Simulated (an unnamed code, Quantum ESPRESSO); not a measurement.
# 1T-SiSTe, 1 layer in a field-effect set-up, part 3 of 7

How rigid are the bands of 1T-SiSTe, 1 layer under field-effect doping?

Quantum ESPRESSO 7.5; plane-wave DFT, PBE, GBRV ultrasoft pseudopotentials; geometry by the unnamed code with PAW datasets.

So far. Step 3 (SCF with pw.x: neutral sheet, no gate): By band count these two levels touch or overlap: there is no gap, and they are no band edges. Step 3 (SCF with pw.x: neutral sheet, no gate): The run needed 15 iterations to bring the estimated error under 1e-07 Ry.

**6. Band structure: neutral sheet, no gate**

A bands run reads the converged density and follows the path given under K_POINTS.

Input file g0.bands.in:

```
&control
  prefix = 'g0.bands'
  outdir = './out'
  pseudo_dir = './pseudo'
  calculation = 'bands'
  tefield = .true.
  dipfield = .true.
/
&system
  ibrav = 0
  nat = 3
  ntyp = 3
  ecutwfc = 40
  ecutrho = 200
  occupations = 'smearing'
  smearing = 'fd'
  degauss = 0.004
  edir = 3
  emaxpos = 0.226636
  eopreg = 0.01
  eamp = 0.0
  nbnd = 14
/
&electrons
  conv_thr = 1e-07
  mixing_beta = 0.4
  electron_maxstep = 120
  mixing_mode = 'local-TF'
/
ATOMIC_SPECIES
  Te  127.6000  te_pbe_v1.uspp.F.UPF
  Si  28.0850  si_pbe_v1.uspp.F.UPF
  S   32.0600  s_pbe_v1.4.uspp.F.UPF
CELL_PARAMETERS angstrom
  3.52576029905398 0.00000000000000 -0.00000000000000
  -1.76288014952699 3.05339798663537 -0.00000000000000
  -0.00000000000000 -0.00000000000000 24.30477884860000
ATOMIC_POSITIONS crystal
  Te  0.666666666667 0.333333333333 0.437866142555
  Si  -0.000000000000 0.000000000000 0.510736293394
  S   0.333333333333 0.666666666667 0.562011206552
K_POINTS crystal_b
4
  0.0000000000 0.0000000000 0.0000000000 14
  0.5000000000 0.0000000000 0.0000000000 14
  0.3333333333 0.3333333333 0.0000000000 14
  0.0000000000 0.0000000000 0.0000000000 1
```

On the command line:

```sh
cp -r out/g0.save out/g0.bands.save
cp out/g0.xml out/g0.bands.xml
OMP_NUM_THREADS=1 mpirun -n 4 pw.x -nk 4 -in g0.bands.in > g0.bands.out
```

Output:

```text
[banner, memory and clock lines left out]
Program PWSCF v.7.5 starts

          URL

     Presently no symmetry can be used with electric field

     Atomic positions and unit cell read from directory:
     ./out/g0.bands.save/

     G-vector sticks info

     bravais-lattice index     =            0
     lattice parameter (alat)  =       6.6627  a.u.
     unit-cell volume          =    1765.7307 (a.u.)^3
     number of atoms/cell      =            3
     number of atomic types    =            3
     number of electrons       =        16.00
     number of Kohn-Sham states=           14
     kinetic-energy cutoff     =      40.0000  Ry
     charge density cutoff     =     200.0000  Ry
     Exchange-correlation=  SLA  PW   PBX  PBC
                           (   1   4   3   4   0   0   0)

     celldm(1)=   6.662721  celldm(2)=   0.000000  celldm(3)=   0.000000
     celldm(4)=   0.000000  celldm(5)=   0.000000  celldm(6)=   0.000000

     crystal axes: (cart. coord. in units of alat)
               a(1) = (   1.000000   0.000000  -0.000000 )
               a(2) = (  -0.500000   0.866025  -0.000000 )
               a(3) = (  -0.000000  -0.000000   6.893486 )

     reciprocal axes: (cart. coord. in units 2 pi/alat)
               b(1) = (  1.000000  0.577350  0.000000 )
               b(2) = (  0.000000  1.154701  0.000000 )
               b(3) = (  0.000000  0.000000  0.145064 )

     PseudoPot. # 1 for Te read from file:
     ./pseudo/te_pbe_v1.uspp.F.UPF
     Pseudo is Ultrasoft + core correction, Zval =  6.0
     Generated by new atomic code, or converted to UPF format
     Using radial grid of  891 points,  5 beta functions with:
                l(1) =   0
                l(2) =   0
                l(3) =   1
                l(4) =   1
                l(5) =   2
     Q(r) pseudized with  6 coefficients,  rinner =    1.800   1.800   1.800
                                                       1.800   1.800

     PseudoPot. # 2 for Si read from file:
     ./pseudo/si_pbe_v1.uspp.F.UPF
     Pseudo is Ultrasoft + core correction, Zval =  4.0
     Generated by new atomic code, or converted to UPF format
     Using radial grid of  899 points,  6 beta functions with:
                l(1) =   0
                l(2) =   0
                l(3) =   1
                l(4) =   1
                l(5) =   2
                l(6) =   2
     Q(r) pseudized with  8 coefficients,  rinner =    0.900   0.900   0.900
                                                       0.900   0.900

     PseudoPot. # 3 for S  read from file:
     ./pseudo/s_pbe_v1.4.uspp.F.UPF
     Pseudo is Ultrasoft + core correction, Zval =  6.0
     Generated by new atomic code, or converted to UPF format
     Using radial grid of  907 points,  6 beta functions with:
                l(1) =   0
                l(2) =   0
                l(3) =   1
                l(4) =   1
                l(5) =   2
                l(6) =   2
     Q(r) pseudized with  8 coefficients,  rinner =    1.300   1.300   1.300
                                                       1.300   1.300

     atomic species   valence    mass     pseudopotential
     Te                6.00   127.60000     Te( 1.00)
     Si                4.00    28.08500     Si( 1.00)
     S                 6.00    32.06000     S ( 1.00)

     No symmetry found

   Cartesian axes

     site n.     atom                  positions (alat units)
         1        Te     tau(   1) = (   0.5000000   0.2886751   3.0184241  )
         2        Si     tau(   2) = (  -0.0000000   0.0000000   3.5207534  )
         3        S      tau(   3) = (  -0.0000000   0.5773503   3.8742163  )

     number of k points=    43  Fermi-Dirac smearing, width (Ry)=  0.0040
                       cart. coord. in units 2pi/alat
        k(    1) = (   0.0000000   0.0000000   0.0000000), wk =   0.0465116
        k(    2) = (   0.0357143   0.0206197   0.0000000), wk =   0.0465116
        k(    3) = (   0.0714286   0.0412393   0.0000000), wk =   0.0465116
        k(    4) = (   0.1071429   0.0618590   0.0000000), wk =   0.0465116
        k(    5) = (   0.1428571   0.0824786   0.0000000), wk =   0.0465116
        k(    6) = (   0.1785714   0.1030983   0.0000000), wk =   0.0465116
        k(    7) = (   0.2142857   0.1237179   0.0000000), wk =   0.0465116
        k(    8) = (   0.2500000   0.1443376   0.0000000), wk =   0.0465116
        k(    9) = (   0.2857143   0.1649572   0.0000000), wk =   0.0465116
        k(   10) = (   0.3214286   0.1855769   0.0000000), wk =   0.0465116
        k(   11) = (   0.3571429   0.2061965   0.0000000), wk =   0.0465116
        k(   12) = (   0.3928571   0.2268162   0.0000000), wk =   0.0465116
        k(   13) = (   0.4285714   0.2474358   0.0000000), wk =   0.0465116
        k(   14) = (   0.4642857   0.2680555   0.0000000), wk =   0.0465116
        k(   15) = (   0.5000000   0.2886751   0.0000000), wk =   0.0465116
        k(   16) = (   0.4880952   0.3092948   0.0000000), wk =   0.0465116
        k(   17) = (   0.4761905   0.3299144   0.0000000), wk =   0.0465116
        k(   18) = (   0.4642857   0.3505341   0.0000000), wk =   0.0465116
        k(   19) = (   0.4523810   0.3711537   0.0000000), wk =   0.0465116
        k(   20) = (   0.4404762   0.3917734   0.0000000), wk =   0.0465116
        k(   21) = (   0.4285714   0.4123930   0.0000000), wk =   0.0465116
        k(   22) = (   0.4166667   0.4330127   0.0000000), wk =   0.0465116
        k(   23) = (   0.4047619   0.4536324   0.0000000), wk =   0.0465116
        k(   24) = (   0.3928571   0.4742520   0.0000000), wk =   0.0465116
        k(   25) = (   0.3809524   0.4948717   0.0000000), wk =   0.0465116
        k(   26) = (   0.3690476   0.5154913   0.0000000), wk =   0.0465116
        k(   27) = (   0.3571429   0.5361110   0.0000000), wk =   0.0465116
        k(   28) = (   0.3452381   0.5567306   0.0000000), wk =   0.0465116
        k(   29) = (   0.3333333   0.5773503   0.0000000), wk =   0.0465116
        k(   30) = (   0.3095238   0.5361110   0.0000000), wk =   0.0465116
        k(   31) = (   0.2857143   0.4948717   0.0000000), wk =   0.0465116
        k(   32) = (   0.2619048   0.4536324   0.0000000), wk =   0.0465116
        k(   33) = (   0.2380952   0.4123930   0.0000000), wk =   0.0465116
        k(   34) = (   0.2142857   0.3711537   0.0000000), wk =   0.0465116
        k(   35) = (   0.1904762   0.3299144   0.0000000), wk =   0.0465116
        k(   36) = (   0.1666667   0.2886751   0.0000000), wk =   0.0465116
        k(   37) = (   0.1428571   0.2474358   0.0000000), wk =   0.0465116
        k(   38) = (   0.1190476   0.2061965   0.0000000), wk =   0.0465116
[...]
k = 0.0714 0.0412 0.0000 (  7581 PWs)   bands (ev):

   -17.0105 -14.5820  -8.5477  -4.7253  -4.3886  -4.3143  -1.9209  -1.3582
    -0.5357   1.4043   1.7146   1.7475   2.7831   2.8474

          k = 0.1071 0.0619 0.0000 (  7587 PWs)   bands (ev):

   -16.9344 -14.5093  -8.5203  -5.1617  -4.5136  -4.2747  -2.4690  -1.4350
    -0.2840   1.2483   1.8717   1.8809   2.8855   3.0425

          k = 0.1429 0.0825 0.0000 (  7567 PWs)   bands (ev):

   -16.8293 -14.4093  -8.4973  -5.6394  -4.6670  -4.2271  -3.0604  -1.5453
    -0.2015   1.1996   2.0413   2.0799   2.9751   3.2091

          k = 0.1786 0.1031 0.0000 (  7545 PWs)   bands (ev):

   -16.6969 -14.2839  -8.5001  -6.1030  -4.8351  -4.1985  -3.6290  -1.6822
    -0.3511   1.2922   2.2382   2.3002   3.0241   3.3458

          k = 0.2143 0.1237 0.0000 (  7548 PWs)   bands (ev):

   -16.5395 -14.1359  -8.5626  -6.5029  -5.0066  -4.3974  -3.9408  -1.8349
    -0.6359   1.4071   2.4365   2.4998   2.9663   3.4812

          k = 0.2500 0.1443 0.0000 (  7534 PWs)   bands (ev):

   -16.3606 -13.9695  -8.7222  -6.8014  -5.1726  -4.8689  -3.9270  -1.9919
    -0.9676   1.4532   2.6013   2.6106   2.8587   3.6604

          k = 0.2857 0.1650 0.0000 (  7532 PWs)   bands (ev):

   -16.1651 -13.7905  -8.9850  -7.0085  -5.3262  -5.2976  -3.8707  -2.1436
    -1.3049   1.4132   2.4769   2.7437   2.9138   3.8474

          k = 0.3214 0.1856 0.0000 (  7532 PWs)   bands (ev):

   -15.9598 -13.6071  -9.3113  -7.1949  -5.5911  -5.4627  -3.8212  -2.2821
    -1.6267   1.3136   2.2946   2.8318   3.0034   3.9985

          k = 0.3571 0.2062 0.0000 (  7526 PWs)   bands (ev):

   -15.7545 -13.4304  -9.6470  -7.4237  -5.7140  -5.5784  -3.7942  -2.4019
    -1.9168   1.1920   2.1548   2.8819   2.9978   4.1815

          k = 0.3929 0.2268 0.0000 (  7514 PWs)   bands (ev):

   -15.5629 -13.2739  -9.9476  -7.6839  -5.6997  -5.6707  -3.7989  -2.4988
    -2.1583   1.0783   2.0764   2.8818   2.9056   4.4629

          k = 0.4286 0.2474 0.0000 (  7534 PWs)   bands (ev):

   -15.4027 -13.1522 -10.1812  -7.9208  -5.7378  -5.6181  -3.8337  -2.5698
    -2.3361   0.9907   2.0590   2.7132   2.9141   4.8295

          k = 0.4643 0.2681 0.0000 (  7550 PWs)   bands (ev):

   -15.2944 -13.0762 -10.3273  -8.0847  -5.7785  -5.5344  -3.8787  -2.6131
    -2.4419   0.9368   2.0875   2.5560   2.9159   5.2487

          k = 0.5000 0.2887 0.0000 (  7550 PWs)   bands (ev):

   -15.2559 -13.0507 -10.3767  -8.1432  -5.7922  -5.4994  -3.8997  -2.6276
    -2.4765   0.9188   2.1139   2.4841   2.9159   5.5857

          k = 0.4881 0.3093 0.0000 (  7554 PWs)   bands (ev):

   -15.2532 -13.0460 -10.3771  -8.1377  -5.8331  -5.4954  -3.8953  -2.7404
    -2.3688   0.9462   2.1376   2.4984   2.8975   5.5928

          k = 0.4762 0.3299 0.0000 (  7540 PWs)   bands (ev):

   -15.2454 -13.0319 -10.3788  -8.1211  -5.9434  -5.4902  -3.8830  -2.9239
    -2.1995   1.0228   2.1958   2.5448   2.8549   5.6134

          k = 0.4643 0.3505 0.0000 (  7550 PWs)   bands (ev):

   -15.2325 -13.0087 -10.3823  -8.0936  -6.1011  -5.4927  -3.8656  -3.1340
    -2.0103   1.1367   2.2501   2.6060   2.8502   5.6456

          k = 0.4524 0.3712 0.0000 (  7534 PWs)   bands (ev):

   -15.2149 -12.9768 -10.3887  -8.0555  -6.2867  -5.5081  -3.8472  -3.3557
    -1.8125   1.2788   2.2593   2.6103   3.0001   5.6872

          k = 0.4405 0.3918 0.0000 (  7526 PWs)   bands (ev):

   -15.1932 -12.9368 -10.3992  -8.0071  -6.4835  -5.5421  -3.8394  -3.5628
    -1.6216   1.4456   2.2096   2.6113   3.2625   5.7352

          k = 0.4286 0.4124 0.0000 (  7556 PWs)   bands (ev):

   -15.1679 -12.8895 -10.4155  -7.9492  -6.6777  -5.6021  -3.8932  -3.6876
    -1.4542   1.6363   2.1262   2.6462   3.5661   5.7845

          k = 0.4167 0.4330 0.0000 (  7552 PWs)   bands (ev):

   -15.1400 -12.8361 -10.4391  -7.8830  -6.8575  -5.6962  -4.0249  -3.6989
    -1.3235   1.8397   2.0524   2.7079   3.8651   5.8224

          k = 0.4048 0.4536 0.0000 (  7544 PWs)   bands (ev):

   -15.1104 -12.7783 -10.4708  -7.8108  -7.0125  -5.8287  -4.1432  -3.6789
    -1.2369   1.9279   2.1260   2.7927   4.1139   5.8343

          k = 0.3929 0.4743 0.0000 (  7530 PWs)   bands (ev):

   -15.0805 -12.7182 -10.5106  -7.7374  -7.1319  -5.9963  -4.2219  -3.6545
    -1.1938   1.8993   2.3355   2.9014   4.2788   5.8721

          k = 0.3810 0.4949 0.0000 (  7532 PWs)   bands (ev):

   -15.0517 -12.6589 -10.5566  -7.6720  -7.2033  -6.1886  -4.2629  -3.6326
    -1.1863   1.8849   2.5224   3.0255   4.3803   5.8870

          k = 0.3690 0.5155 0.0000 (  7526 PWs)   bands (ev):

   -15.0257 -12.6041 -10.6050  -7.6277  -7.2128  -6.3921  -4.2760  -3.6165
    -1.2022   1.8909   2.6626   3.1259   4.5004   5.7770

          k = 0.3571 0.5361 0.0000 (  7542 PWs)   bands (ev):

   -15.0045 -12.5586 -10.6493  -7.6077  -7.1594  -6.5931  -4.2722  -3.6077
    -1.2274   1.9108   2.7599   3.1617   4.7075   5.6274

          k = 0.3452 0.5567 0.0000 (  7559 PWs)   bands (ev):

   -14.9901 -12.5278 -10.6817  -7.5998  -7.0615  -6.7783  -4.2622  -3.6056
    -1.2493   1.9333   2.8177   3.1491   4.9895   5.4566

          k = 0.3333 0.5774 0.0000 (  7569 PWs)   bands (ev):

   -14.9848 -12.5166 -10.6941  -7.5964  -6.9517  -6.9183  -4.2566  -3.6063
    -1.2582   1.9443   2.8347   3.1375   5.2119   5.3130

          k = 0.3095 0.5361 0.0000 (  7553 PWs)   bands (ev):

   -15.0099 -12.5637 -10.6365  -7.6311  -7.0905  -6.6365  -4.2938  -3.5902
    -1.2165   1.8811   2.8277   3.1708   4.8382   5.2627

          k = 0.2857 0.4949 0.0000 (  7529 PWs)   bands (ev):

   -15.0926 -12.6936 -10.4660  -7.7149  -7.0237  -6.3020  -4.4038  -3.5289
    -1.0947   1.7195   2.8463   3.2264   4.4134   5.1130

          k = 0.2619 0.4536 0.0000 (  7551 PWs)   bands (ev):

   -15.2361 -12.8756 -10.2099  -7.7281  -6.8651  -5.9519  -4.5198  -3.4443
    -0.9170   1.5603   2.7983   3.2744   4.0889   5.0171

          k = 0.2381 0.4124 0.0000 (  7529 PWs)   bands (ev):

   -15.4310 -13.0855  -9.9000  -7.6119  -6.7122  -5.6097  -4.5463  -3.3656
    -0.7167   1.4711   2.6720   3.1831   3.9758   4.8379

          k = 0.2143 0.3712 0.0000 (  7541 PWs)   bands (ev):

   -15.6600 -13.3103  -9.5606  -7.3655  -6.6180  -5.2862  -4.4242  -3.2968
    -0.5250   1.4723   2.4976   3.0022   3.9188   4.5640

          k = 0.1905 0.3299 0.0000 (  7535 PWs)   bands (ev):

   -15.9037 -13.5402  -9.2150  -7.0273  -6.5605  -4.9593  -4.2064  -3.2017
    -0.3643   1.5460   2.2927   2.8691   3.7517   4.3051

          k = 0.1667 0.2887 0.0000 (  7529 PWs)   bands (ev):

   -16.1457 -13.7661  -8.8976  -6.7322  -6.3681  -4.6124  -4.0251  -3.0026
    -0.2428   1.6331   2.0974   2.7943   3.5493   3.9862

          k = 0.1429 0.2474 0.0000 (  7539 PWs)   bands (ev):

   -16.3732 -13.9787  -8.6567  -6.5371  -5.9357  -4.2862  -3.9095  -2.6703
    -0.1557   1.6484   1.9489   2.7445   3.3471   3.6991

          k = 0.1190 0.2062 0.0000 (  7531 PWs)   bands (ev):

   -16.5769 -14.1703  -8.5261  -6.2463  -5.4518  -4.1573  -3.6364  -2.2763
    -0.0969   1.5679   1.8403   2.6202   3.1712   3.4882

          k = 0.0952 0.1650 0.0000 (  7551 PWs)   bands (ev):

   -16.7504 -14.3343  -8.4910  -5.8289  -5.0145  -4.1876  -3.1772  -1.9026
    -0.0829   1.4464   1.7533   2.3535   3.0499   3.3114

          k = 0.0714 0.1237 0.0000 (  7573 PWs)   bands (ev):

   -16.8891 -14.4662  -8.5076  -5.3352  -4.6748  -4.2463  -2.6288  -1.6075
    -0.1819   1.3698   1.6903   2.0645   2.9336   3.1269

          k = 0.0476 0.0825 0.0000 (  7581 PWs)   bands (ev):

   -16.9901 -14.5625  -8.5395  -4.8384  -4.4471  -4.2990  -2.0485  -1.4168
    -0.4453   1.4230   1.6416   1.8349   2.8216   2.9051

          k = 0.0238 0.0412 0.0000 (  7595 PWs)   bands (ev):

   -17.0515 -14.6212  -8.5655  -4.4409  -4.3386  -4.3142  -1.5420  -1.3239
    -0.7617   1.5100   1.6132   1.6885   2.6230   2.7730

          k = 0.0000 0.0000 0.0000 (  7629 PWs)   bands (ev):

   -17.0720 -14.6409  -8.5752  -4.3509  -4.2769  -4.2769  -1.3018  -1.3018
    -0.9270   1.4740   1.6513   1.6513   2.5112   2.7453

     XML data file, pseudopotentials, collected wavefunctions

[key lines of the parts left out:]
Dipole field         -0.0006 Ry au,
```

This step gave:

| Item | Value |
| --- | --- |
| valence top, on the run's zero | -1.302 eV |
| conduction bottom, on the run's zero | -2.477 eV |

Band numbers count within the set of bands kept for display. The electronic bands at the labelled points (eV, zero at the Fermi level; # counts the bands kept):

| point | #3 | #4 | #5 | #6 | #7 | #8 | #9 | #10 |
| --- | --- | --- | --- | --- | --- | --- | --- | --- |
| Γ | -2.46 | -2.46 | 0.51 | 0.51 | 0.89 | 3.29 | 3.46 | 3.46 |
| halfway | -3.36 | -3.06 | -2.11 | -0.18 | 0.84 | 3.27 | 4.41 | 4.42 |
| M | -3.98 | -3.69 | -2.09 | -0.82 | -0.66 | 2.73 | 3.93 | 4.30 |
| halfway | -5.05 | -3.88 | -2.21 | -1.89 | 0.49 | 3.65 | 3.86 | 4.52 |
| K | -5.14 | -5.11 | -2.44 | -1.79 | 0.55 | 3.76 | 4.65 | 4.95 |
| halfway | -4.56 | -2.80 | -2.21 | -1.19 | 1.57 | 3.45 | 3.91 | 4.61 |
| Γ | -2.46 | -2.46 | 0.51 | 0.51 | 0.89 | 3.29 | 3.46 | 3.46 |

By band count these two levels touch or overlap: there is no gap, and they are no band edges.

[end of part 3 of 7]

[Logs are printed without paths, hosts, clocks, repeated set-up lines and the standing remarks that a program may print on its own settings, such as how far it seeks lower states.]

[Hosts, paths, dates, database ids (printed as entryN), source tags and the programs' standing remarks are cut or masked in the printed files.]

[Maps of the electrostatic potential energy from the unnamed code leave out the sawtooth potential of an applied field or a dipole correction, so their vacuum need not be flat; planar profiles and work functions include it.]
